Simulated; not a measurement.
# SnS2/MgBr2: band offsets and transmission through a thin layer, part 2 of 2

Wanted: offsets, T(E) and decay with thickness for SnS2/MgBr2. The lead is SnS2 1T layers and the layer set into it MgBr2 1T layers, on a common net of side 3.83 Å (+4.1 % and +0.0 % against typed lattice constants near PBE's). Layer spacings come from each crystal relaxed along the normal on that net, and the joins take the mean spacing. The first steps treat the bulk crystals alone.

PBE+D3(BJ) DFT, plane waves, PAW files (the session's first sound run).

So far, slowest decay in the lead, at its filling level (Å⁻¹): step 6 (T(E) of the stack, stack SnS2 12 / MgBr2 3, barrier …) 0.0598.

The structure was built from a prototype and need not be the compound's stable phase.

### Step 8. Band offsets

This step: Band offsets by the line-up of averaged potentials, PBE DFT, plane waves, PAW files.

The middles of both crystals in the thickest stack are taken as bulk-like. The averaged potential there ties each bulk run's band edges to one scale.

align.yaml

```yaml
offset:
  left: { bulk: { run: SnS2.run }, window: [6.088, 13.56], period: 5.5342 }
  right:
    bulk: { run: MgBr2.run }
    window: [23.842, 30.106]
    period: 6.2637
  interface: { run: b6.run, axis: 3 }
```

Command:

```console
dft align-bands align.yaml -- --threads 4 --pin off
```

Run time: 1.6 s. Hardware: 4 threads of AMD EPYC 9R45, shared host.

This step gave:

```
valence-band offset                            : -1.178 eV
conduction-band offset                         : 2.584 eV
line-up of the mean potentials                 : -0.7870 eV
climb of the potential across the left window  : 1.09e-4 eV
climb of the potential across the right window : 0.005365 eV
```

The valence offset is -1.18 eV. Inside the windows the averaged potential varies by 0.0091 eV at most, within the program's limit of 0.03 eV. By hand: the valence edge lies +1.522 eV from the mean potential in the first crystal and +1.131 eV in the second, and the means differ by -0.787 eV across the join, so the offset is (+1.131) − (+1.522) + (-0.787) = -1.178 eV.

### Step 9. The alignment as a diagram

This step: Band alignment, PBE DFT, plane waves, PAW files.

No new run: the edges on one scale.

Band alignment, in eV, zero at the valence edge of the left side:

|  | conduction bottom | valence top |
| --- | --- | --- |
| SnS2 (PBE) | 0.57 | 0.00 |
| MgBr2 (PBE) | 3.16 | -1.18 |

### Step 10. Relaxing the interfaces

This step: PBE+D3(BJ) DFT, plane waves, PAW files.

The stack is relaxed at a fixed cell, since the spacings at the joins were only estimated. The total length stays as laid. The atoms in the middle of the lead are held.

input.yaml

```yaml
crystal:
  lattice:
    - [3.83, 0.0, 0.0]
    - [-1.915, 3.3168772965, 0.0]
    - [0.0, 0.0, 34.6643234398]
  atoms:
    - { symbol: S, position: [0.3333333333, 0.6666666667, 0.0] }
    - { symbol: Sn, position: [0.0, 0.0, 0.0409888119] }
    - { symbol: S, position: [0.6666666667, 0.3333333333, 0.0819776238] }
    - { symbol: S, position: [0.3333333333, 0.6666666667, 0.1596519449] }
    - { symbol: Sn, position: [0.0, 0.0, 0.2006407568] }
    - { symbol: S, position: [0.6666666667, 0.3333333333, 0.2416295687] }
    - { symbol: S, position: [0.3333333333, 0.6666666667, 0.3193038898] }
    - { symbol: Sn, position: [0.0, 0.0, 0.3602927017] }
    - { symbol: S, position: [0.6666666667, 0.3333333333, 0.4012815136] }
    - { symbol: S, position: [0.3333333333, 0.6666666667, 0.4789558346] }
    - { symbol: Sn, position: [0.0, 0.0, 0.5199446466] }
    - { symbol: S, position: [0.6666666667, 0.3333333333, 0.5609334585] }
    - { symbol: Br, position: [0.3333333333, 0.6666666667, 0.6466338279] }
    - { symbol: Mg, position: [0.0, 0.0, 0.6901186741] }
    - { symbol: Br, position: [0.6666666667, 0.3333333333, 0.7336035203] }
    - { symbol: Br, position: [0.3333333333, 0.6666666667, 0.8273299382] }
    - { symbol: Mg, position: [0.0, 0.0, 0.8708147843] }
    - { symbol: Br, position: [0.6666666667, 0.3333333333, 0.9142996305] }
kpoints:
  mp_grid: { grid: [8, 8, 1] }
scf:
  occupations: { method: fixed }
  max_iter: 120
hamiltonian:
  xc: pbe
  dispersion: d3bj
relax:
  f_tol: 0.03
  max_steps: 40
  constraints: [{ sites: [3, 4, 5, 6, 7, 8] }]
output:
  forces: true
```

Command:

```console
dft run input.yaml --threads 4 --pin off --max-ram 10240MiB --backend cpu --events-out ev --progress --plain --runs-dir out
```

Run time: 7 s. Hardware: 4 threads; peak memory 1.4 GiB.

Relaxation path:

| step | energy less that of the first step (eV) | largest force component (eV/Å) |
| --- | --- | --- |
| 1 | 0.0000 | 0.0484 |
| 2 | 0.0260 | 0.1084 |
| 3 | -0.0024 | 0.0336 |
| 4 | -0.0031 | 0.0060 |

Relaxation step 2 was tried and not accepted.

Forces are held to the 12 operations that the run works with; a distortion that breaks them can't arise in this run.

The atoms that moved most (Å):

| atom | dx | dy | dz | length |
| --- | --- | --- | --- | --- |
| S12 | 0.000 | 0.000 | -0.048 | 0.048 |
| S1 | 0.000 | 0.000 | 0.048 | 0.048 |
| Sn11 | 0.000 | 0.000 | -0.047 | 0.047 |
| Sn2 | 0.000 | 0.000 | 0.047 | 0.047 |
| S3 | 0.000 | 0.000 | 0.045 | 0.045 |
| S10 | 0.000 | 0.000 | -0.045 | 0.045 |
| Br13 | 0.000 | 0.000 | 0.028 | 0.028 |
| Br18 | 0.000 | 0.000 | -0.028 | 0.028 |

This step gave:

```yaml
free_energy: -46312.0065 eV
fermi_energy: 5.480 eV
```

The largest force component on a free atom ends at 0.0060 eV/Å.

### Step 11. T(E) with relaxed joins

This step: PBE DFT, plane waves, PAW files; ballistic transmission by layer matching, the first crystal as both leads.

T(E) again on the relaxed positions.

input.yaml

```yaml
crystal:
  lattice:
    - [3.83, 0.0, 0.0]
    - [-1.915, 3.3168772965, 0.0]
    - [0.0, 0.0, 34.6643234398]
  atoms:
    - { symbol: S, position: [0.3333333333, 0.6666666667, 0.0013822137] }
    - { symbol: Sn, position: [0.0, 0.0, 0.0423315477] }
    - { symbol: S, position: [0.6666666667, 0.3333333333, 0.0832859729] }
    - { symbol: S, position: [0.3333333333, 0.6666666667, 0.1596519449] }
    - { symbol: Sn, position: [0.0, 0.0, 0.2006407568] }
    - { symbol: S, position: [0.6666666667, 0.3333333333, 0.2416295687] }
    - { symbol: S, position: [0.3333333333, 0.6666666667, 0.3193038898] }
    - { symbol: Sn, position: [0.0, 0.0, 0.3602927017] }
    - { symbol: S, position: [0.6666666667, 0.3333333333, 0.4012815136] }
    - { symbol: S, position: [0.3333333333, 0.6666666667, 0.4776474856] }
    - { symbol: Sn, position: [0.0, 0.0, 0.5186019108] }
    - { symbol: S, position: [0.6666666667, 0.3333333333, 0.5595512447] }
    - { symbol: Br, position: [0.3333333333, 0.6666666667, 0.6474275845] }
    - { symbol: Mg, position: [0.0, 0.0, 0.6908142083] }
    - { symbol: Br, position: [0.6666666667, 0.3333333333, 0.7342582172] }
    - { symbol: Br, position: [0.3333333333, 0.6666666667, 0.8266752413] }
    - { symbol: Mg, position: [0.0, 0.0, 0.8701192502] }
    - { symbol: Br, position: [0.6666666667, 0.3333333333, 0.913505874] }
kpoints:
  mp_grid: { grid: [8, 8, 1] }
scf:
  occupations: { method: fermi_dirac, width: 0.02585 }
  max_iter: 120
hamiltonian:
  xc: pbe
output:
  eigenvalues: true
  dos: null
  transmission:
    leads: [[4, 7]]
    kpoints: [[0.0, 0.0]]
    e_range: [-1.79, 2.31]
    de: 0.05
  write_potential: true
  write_density: true
  volumetric_format: npy
checkpoint:
  write: relaxed.run
  compress: false
  write_wavefunctions: false
```

The job ended after 3.8 s (4 threads; peak memory 1.4 GiB).

The run converged, but its result is set aside: the leads' potential steps by 254 meV from one period to the next, far too much for a lead.

### Step 12. Band offsets on the relaxed joins

This step: Band offsets by the line-up of averaged potentials, PBE DFT, plane waves, PAW files.

The spacings at the joins set the interface dipole, so the alignment is repeated on the relaxed stack.

align.yaml, as its differences from that of step 8:

```diff
@@ -6,2 +6,2 @@
     period: 6.2637
-  interface: { run: b6.run, axis: 3 }
+  interface: { run: relaxed.run, axis: 3 }
```

Command:

```console
dft align-bands align.yaml -- --threads 4 --pin off
```

Wall time 0.14 s (4 threads).

Numbers from this step:

* valence-band offset: -1.204 eV
* conduction-band offset: 2.557 eV
* line-up of the mean potentials: -0.8133 eV
* climb of the potential across the left window: -0.01516 eV
* climb of the potential across the right window: 0.002152 eV

The valence offset is -1.20 eV. The program warns that the averaged potential varies by up to 0.11 eV inside a window, over its limit of 0.03 eV, so these middles are not quite bulk-like. By hand: the valence edge lies +1.522 eV from the mean potential in the first crystal and +1.131 eV in the second, and the means differ by -0.813 eV across the join, so the offset is (+1.131) − (+1.522) + (-0.813) = -1.204 eV.

### Step 13. A repeat with changed settings

This step: PBE DFT, plane waves, PAW files; ballistic transmission by layer matching, the first crystal as both leads; changed: output.transmission.e_range = [-1, 1], output.transmission.de = 0.035.

System of this step: SnS2 (12) / MgBr2 (3). The cell holds 15 atoms: 8 S, 4 Sn, 2 Br and 1 Mg. Its edges and angles: a = 3.830 Å, b = 3.830 Å, c = 28.401 Å, α = 90.0°, β = 90.0°, γ = 120.0°. Regions: 0: SnS2, 12 atoms (8 S and 4 Sn); 1: MgBr2, 3 atoms (2 Br and 1 Mg). The structure's axis is c.

This run repeats an earlier one, its twin (the barrier run, SnS2 12 / MgBr2 3), with two settings changed (output.transmission.e_range, output.transmission.de; files written aside). It is meant to test what the energy window and step decide. Where the input is shown as a difference, that is against the step before, not the twin.

input.yaml

```yaml
crystal:
  lattice:
    - [3.83, 0.0, 0.0]
    - [-1.915, 3.3168772965, 0.0]
    - [0.0, 0.0, 28.4006150303]
  atoms:
    - { symbol: S, position: [0.3333333333, 0.6666666667, 0.0] }
    - { symbol: Sn, position: [0.0, 0.0, 0.0500288262] }
    - { symbol: S, position: [0.6666666667, 0.3333333333, 0.1000576524] }
    - { symbol: S, position: [0.3333333333, 0.6666666667, 0.1948629158] }
    - { symbol: Sn, position: [0.0, 0.0, 0.244891742] }
    - { symbol: S, position: [0.6666666667, 0.3333333333, 0.2949205682] }
    - { symbol: S, position: [0.3333333333, 0.6666666667, 0.3897258316] }
    - { symbol: Sn, position: [0.0, 0.0, 0.4397546578] }
    - { symbol: S, position: [0.6666666667, 0.3333333333, 0.489783484] }
    - { symbol: S, position: [0.3333333333, 0.6666666667, 0.5845887474] }
    - { symbol: Sn, position: [0.0, 0.0, 0.6346175736] }
    - { symbol: S, position: [0.6666666667, 0.3333333333, 0.6846463998] }
    - { symbol: Br, position: [0.3333333333, 0.6666666667, 0.7892478432] }
    - { symbol: Mg, position: [0.0, 0.0, 0.8423231999] }
    - { symbol: Br, position: [0.6666666667, 0.3333333333, 0.8953985566] }
kpoints:
  mp_grid: { grid: [8, 8, 1] }
scf:
  occupations: { method: fermi_dirac, width: 0.02585 }
  max_iter: 120
hamiltonian:
  xc: pbe
output:
  eigenvalues: true
  transmission:
    leads: [[4, 7]]
    kpoints: [[0.0, 0.0]]
    e_range: [-1, 1]
    de: 0.035
  write_potential: true
  write_density: true
  volumetric_format: npy
```

Command:

```console
dft run input.yaml --threads 4 --pin off --max-ram 10240MiB --backend cpu --events-out ev --progress --plain --runs-dir out
```

Run time: 11 s. Hardware: 4 threads; peak memory 1.6 GiB; 43 s of CPU time.

Numbers from this step:

| Quantity | Value |
| --- | --- |
| free energy | -38812.0133 eV |
| Fermi energy | 6.353 eV |
| potential step in the lower lead | 54 meV |

One spin. The transmission, mean over the listed wavevectors by energy, zero at the Fermi level of the second SCF:

| energy (eV) | transmission, mean over the listed wavevectors |
| --- | --- |
| -1.000 | 0.296 |
| -0.930 | 0.283 |
| -0.895 | 0.276 |
| -0.825 | 0.262 |
| -0.790 | 0.254 |
| -0.720 | 0.238 |
| -0.685 | 0.230 |
| -0.615 | 0.210 |
| -0.580 | 0.199 |
| -0.510 | 0.173 |
| -0.475 | 0.158 |
| -0.405 | 0.118 |
| -0.370 | 0.0910 |
| -0.300 | 0.00819 |
| -0.230 | 0 |
| -0.195 | 0 |
| -0.125 | 0 |
| -0.090 | 0 |
| -0.020 | 0 |
| 0.015 | 0 |
| 0.085 | 0 |
| 0.120 | 0 |
| 0.190 | 0 |
| 0.225 | 0 |
| 0.295 | 0.0241 |
| 0.365 | 0.0780 |
| 0.400 | 0.0905 |
| 0.470 | 0.103 |
| 0.505 | 0.105 |
| 0.540 | 0.106 |
| 0.575 | 0.106 |
| 0.610 | 0.105 |
| 0.680 | 0.101 |
| 0.715 | 0.0988 |
| 0.785 | 0.0932 |
| 0.820 | 0.0902 |
| 0.890 | 0.0836 |
| 0.925 | 0.0802 |
| 0.995 | 0.0731 |

The transmission at the Fermi level of the second SCF comes to 0. At the computed energies it stays below 0.01 from -0.30 to 0.26 eV.

### Step 14. Results

| Item | Value |
| --- | --- |
| valence-band offset (barrier less lead) | -1.18 eV |
| conduction-band offset (barrier less lead) | 2.58 eV |
| valence-band offset, relaxed joins | -1.20 eV |
| conduction-band offset, relaxed joins | 2.56 eV |

What this shows: On joins as laid the valence offset is -1.18 eV and the conduction offset +2.58 eV. The second crystal's gap straddles the lead's (type I), so it is a barrier for electrons and for holes. The offsets join the lowest edges, whatever their valley, so carriers of one wavevector can meet a higher barrier. On relaxed joins the offsets are -1.20 and +2.56 eV, of the same type. A semilocal functional narrows gaps, and that error enters the offsets. The transmission is the mean over the listed wavevectors alone, without spin-orbit coupling.

[Logs are printed without paths, hosts, clocks, repeated set-up lines and the standing remarks that a program may print on its own settings, such as how far it seeks lower states.]

[Hosts, paths, dates, database ids (printed as entryN), source tags and the programs' standing remarks are cut or masked in the printed files.]
